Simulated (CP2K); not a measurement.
# NEXAFS of maleic anhydride from linear-response TDDFT, part 2 of 2

Wanted: line positions and strengths at the C K edge of maleic anhydride.

CP2K 2026.2; core excitations of maleic anhydride by linear-response TDDFT with core-valence separation.

So far. Step 2 (Relaxing the start structure): The optimisation converged. Bond lengths (Å): O1–C2 1.207, C2–O3 1.417, C2–C7 1.486, O3–C4 1.420, C4–O5 1.207, C4–C6 1.487, C6–C7 1.340, C–H 1.086.

**4. GW2X correction, C K edge**

Level of this step: core excitations by linear-response TDDFT with core-valence separation, all-electron GAPW, PBEh(45%), GW2X correction of the core level (CP2K).

Changed: GW2X switched on. The orbitals of the earlier run with this functional and basis are copied in, so most of the SCF is skipped.

run.inp reads:

```
&GLOBAL
  PROJECT mol
  RUN_TYPE ENERGY
  PRINT_LEVEL LOW
  PREFERRED_DIAG_LIBRARY SCALAPACK
&END GLOBAL
&FORCE_EVAL
  &DFT
    BASIS_SET_FILE_NAME EMSL_BASIS_SETS
    POTENTIAL_FILE_NAME POTENTIAL
    AUTO_BASIS RI_XAS MEDIUM
    CHARGE 0
    &MGRID
      CUTOFF 300
      REL_CUTOFF 50
      NGRIDS 5
    &END MGRID
    &QS
      METHOD GAPW
    &END QS
    &POISSON
      PERIODIC NONE
      PSOLVER WAVELET
    &END POISSON
    &SCF
      SCF_GUESS RESTART
      EPS_SCF 1.0E-07
      MAX_SCF 60
    &END SCF
    &XC
      &XC_FUNCTIONAL
        &HYB_GGA_XC_PBEH
          _BETA 0.45
        &END HYB_GGA_XC_PBEH
      &END XC_FUNCTIONAL
      &HF
        FRACTION 0.45
        &MEMORY
          MAX_MEMORY 6000
        &END MEMORY
      &END HF
    &END XC
    &XAS_TDP
      &DONOR_STATES
        DEFINE_EXCITED BY_INDEX
        ATOM_LIST 2 6
        STATE_TYPES 1s 1s
        N_SEARCH 7
        LOCALIZE
      &END DONOR_STATES
      TAMM_DANCOFF T
      N_EXCITED 30
      GRID C 150 200
      &KERNEL
        RI_REGION 3
        &XC_FUNCTIONAL
          &HYB_GGA_XC_PBEH
            _BETA 0.45
          &END HYB_GGA_XC_PBEH
        &END XC_FUNCTIONAL
        &EXACT_EXCHANGE
          FRACTION 0.45
        &END EXACT_EXCHANGE
      &END KERNEL
      &GW2X
      &END GW2X
    &END XAS_TDP
    &LOCALIZE
    &END LOCALIZE
  &END DFT
  &SUBSYS
    &CELL
      ABC 13 13 13
      PERIODIC NONE
    &END CELL
    &TOPOLOGY
      &CENTER_COORDINATES
      &END CENTER_COORDINATES
    &END TOPOLOGY
    &COORD
      O     2.472128    0.321985    0.198534
      C     1.269748    0.250444    0.119402
      O     0.423285    1.375241    0.284035
      C    -0.911846    0.920329    0.119714
      O    -1.868291    1.653120    0.198919
      C    -0.866480   -0.541496   -0.150527
      C     0.414342   -0.934341   -0.150755
      H    -1.769798   -1.123202   -0.309661
      H     0.836912   -1.922079   -0.309661
    &END COORD
    &KIND O
      BASIS_SET aug-cc-pVDZ
      POTENTIAL ALL
    &END KIND
    &KIND C
      BASIS_SET aug-cc-pVDZ
      POTENTIAL ALL
    &END KIND
    &KIND H
      BASIS_SET aug-cc-pVDZ
      POTENTIAL ALL
    &END KIND
  &END SUBSYS
&END FORCE_EVAL
```

The run is started by

```
$ OMP_NUM_THREADS=4 cp2k.psmp -i run.inp -o run.out
```

Numbers of over 12 decimals in the logs are rounded to 6 here.

What it wrote:

```text
 [... SCF ...]
 Total energy:                                              -378.937450
 [...]
  # Start of calculations for donor state of type 1s for atom   2 of kind C
    The following localized MO(s) have been associated with the donor state(s)
    based on the overlap with the components of a minimal STO basis:
                                             Spin   MO index     overlap(sum)
                                                1          5          0.99836
    The next best overlap for spin 1 is 0.00000 for MO with index    1
    Mulliken population analysis retricted to the associated MO(s) yields:
                                                  Spin  MO index     charge
                                                     1         5      0.999
    - GW2X correction for donor MO with spin  1 and MO index    5:
                             iteration                convergence (eV)
                                     1                       11.217986
                                     2                        1.316722
                                     3                        0.008545
      Final GW2X shift for this donor MO (eV):   6.550686
    Calculations done:
    First singlet XAS excitation energy (eV):                289.572257
    Ionization potentials for XPS (GW2X):                    297.438696
  # Start of calculations for donor state of type 1s for atom   6 of kind C
    The following localized MO(s) have been associated with the donor state(s)
    based on the overlap with the components of a minimal STO basis:
                                             Spin   MO index     overlap(sum)
                                                1          6          0.98346
    The next best overlap for spin 1 is 0.00000 for MO with index    1
    Mulliken population analysis retricted to the associated MO(s) yields:
                                                  Spin  MO index     charge
                                                     1         6      0.982
    - GW2X correction for donor MO with spin  1 and MO index    6:
                             iteration                convergence (eV)
                                     1                       11.149634
                                     2                        1.888751
                                     3                        0.021960
                                     4                        0.000003
      Final GW2X shift for this donor MO (eV):   6.048700
    Calculations done:
    First singlet XAS excitation energy (eV):                286.426273
    Ionization potentials for XPS (GW2X):                    294.189004
  !===========================================================================!
  !     End of TDDFPT driven X-rays absorption spectroscopy calculations      !
  !===========================================================================!
 ENERGY| Total FORCE_EVAL ( QS ) energy [hartree]           -377.253430
```

Wall time 27 s (4 threads of Arm Neoverse N1, shared host); peak memory 2.1 GiB.

The closing ENERGY line (-377.253 Ha) differs from the SCF total energy (-378.937 Ha); it is printed after the GW2X step and isn't used here.

Against PBEh(45%) in aug-cc-pVDZ, the leading lines move by +6.55 eV (C2, to 289.57) and +6.05 eV (C6, to 286.43).

| atom | GW2X shift (eV) | core ionisation energy (eV) | leading line (eV) | term value (eV) |
| --- | --- | --- | --- | --- |
| C2 | 6.55 | 297.44 | 289.57 | 7.87 |
| C6 | 6.05 | 294.19 | 286.43 | 7.76 |

**5. Another basis, C K edge**

Changed: basis from aug-cc-pVDZ to aug-pc-1.

run.inp reads:

```
&GLOBAL
  PROJECT mol
  RUN_TYPE ENERGY
  PRINT_LEVEL LOW
  PREFERRED_DIAG_LIBRARY SCALAPACK
&END GLOBAL
&FORCE_EVAL
  &DFT
    BASIS_SET_FILE_NAME EMSL_BASIS_SETS
    POTENTIAL_FILE_NAME POTENTIAL
    AUTO_BASIS RI_XAS MEDIUM
    CHARGE 0
    &MGRID
      CUTOFF 300
      REL_CUTOFF 50
      NGRIDS 5
    &END MGRID
    &QS
      METHOD GAPW
    &END QS
    &POISSON
      PERIODIC NONE
      PSOLVER WAVELET
    &END POISSON
    &SCF
      SCF_GUESS ATOMIC
      EPS_SCF 1.0E-07
      MAX_SCF 60
    &END SCF
    &XC
      &XC_FUNCTIONAL
        &HYB_GGA_XC_PBEH
          _BETA 0.45
        &END HYB_GGA_XC_PBEH
      &END XC_FUNCTIONAL
      &HF
        FRACTION 0.45
        &MEMORY
          MAX_MEMORY 6000
        &END MEMORY
      &END HF
    &END XC
    &XAS_TDP
      &DONOR_STATES
        DEFINE_EXCITED BY_INDEX
        ATOM_LIST 2 6
        STATE_TYPES 1s 1s
        N_SEARCH 7
        LOCALIZE
      &END DONOR_STATES
      TAMM_DANCOFF T
      N_EXCITED 30
      GRID C 150 200
      &KERNEL
        RI_REGION 3
        &XC_FUNCTIONAL
          &HYB_GGA_XC_PBEH
            _BETA 0.45
          &END HYB_GGA_XC_PBEH
        &END XC_FUNCTIONAL
        &EXACT_EXCHANGE
          FRACTION 0.45
        &END EXACT_EXCHANGE
      &END KERNEL
    &END XAS_TDP
    &LOCALIZE
    &END LOCALIZE
  &END DFT
  &SUBSYS
    &CELL
      ABC 13 13 13
      PERIODIC NONE
    &END CELL
    &TOPOLOGY
      &CENTER_COORDINATES
      &END CENTER_COORDINATES
    &END TOPOLOGY
    &COORD
      O     2.472128    0.321985    0.198534
      C     1.269748    0.250444    0.119402
      O     0.423285    1.375241    0.284035
      C    -0.911846    0.920329    0.119714
      O    -1.868291    1.653120    0.198919
      C    -0.866480   -0.541496   -0.150527
      C     0.414342   -0.934341   -0.150755
      H    -1.769798   -1.123202   -0.309661
      H     0.836912   -1.922079   -0.309661
    &END COORD
    &KIND O
      BASIS_SET aug-pc-1
      POTENTIAL ALL
    &END KIND
    &KIND C
      BASIS_SET aug-pc-1
      POTENTIAL ALL
    &END KIND
    &KIND H
      BASIS_SET aug-pc-1
      POTENTIAL ALL
    &END KIND
  &END SUBSYS
&END FORCE_EVAL
```

What it wrote:

```text
 [... SCF ...]
 Total energy:                                              -378.826458
 [...]
  # Start of calculations for donor state of type 1s for atom   2 of kind C
    The following localized MO(s) have been associated with the donor state(s)
    based on the overlap with the components of a minimal STO basis:
                                             Spin   MO index     overlap(sum)
                                                1          5          0.99521
[...]
Mulliken population analysis retricted to the associated MO(s) yields:
                                                  Spin  MO index     charge
                                                     1         6      0.989
    Calculations done:
    First singlet XAS excitation energy (eV):                280.061598
  !===========================================================================!
  !     End of TDDFPT driven X-rays absorption spectroscopy calculations      !
  !===========================================================================!
 ENERGY| Total FORCE_EVAL ( QS ) energy [hartree]           -378.826458
```

Elapsed: 72 s, on 4 threads; peak memory 2 GiB.

Against PBEh(45%) in aug-cc-pVDZ, the leading lines move by -0.21 eV (C2, to 282.81) and -0.32 eV (C6, to 280.06); the strength of C2's goes from 0.0559 to 0.0593.

| atom | energy (eV) | states | strength, one atom |
| --- | --- | --- | --- |
| C2 (bonded to C and 2 O), 2 alike | 282.81 | 1 | 0.0593 |
|  | 286.74 | 1 | 0.0257 |
|  | 288.47 | 1 | 0.0124 |
|  | 289.52 | 1 | 0.0027 |
| C6 (bonded to 2 C and H), 2 alike | 280.06 | 1 | 0.0456 |
|  | 285.00 | 1 | 0.0155 |
|  | 285.35 | 1 | 0.0119 |
|  | 286.27 | 1 | 0.0121 |

**6. The C K edge level by level**

| level | exact exchange (%) | C2 (eV) | C6 (eV) |
| --- | --- | --- | --- |
| PBEh(45%) | 45 | 283.02 | 280.38 |
| PBEh(45%) + GW2X | 45 | 289.57 | 286.43 |

Leading lines.

**7. Results**

| Quantity | Value |
| --- | --- |
| C 1s ionisation energy, PBEh(45%) + GW2X | C2 297.44 and C6 294.19 eV |
| C K edge, leading lines, PBEh(45%) + GW2X | C2 289.57 eV and C6 286.43 eV |

At PBEh(45%) + GW2X the leading lines run from C6 (bonded to 2 C and H) to C2 (bonded to C and 2 O) over 3.14 eV. Lines are vertical, at one geometry, with no vibrational structure. GW2X ionisation energies and lines can be off by 1 to 2 eV either way, and a good line position may hide errors that cancel. These values hold no scalar relativity, about 0.1 eV for C 1s. Rydberg lines, and the discretised continuum above threshold, depend on the basis and the box.

[Banner, clock and machine lines of the logs are left out without a mark of their own.]

[Logs are printed without paths, hosts, clocks, repeated set-up lines and the standing remarks that a program may print on its own settings, such as how far it seeks lower states.]

[Hosts, paths, dates, database ids (printed as entryN), source tags and the programs' standing remarks are cut or masked in the printed files.]
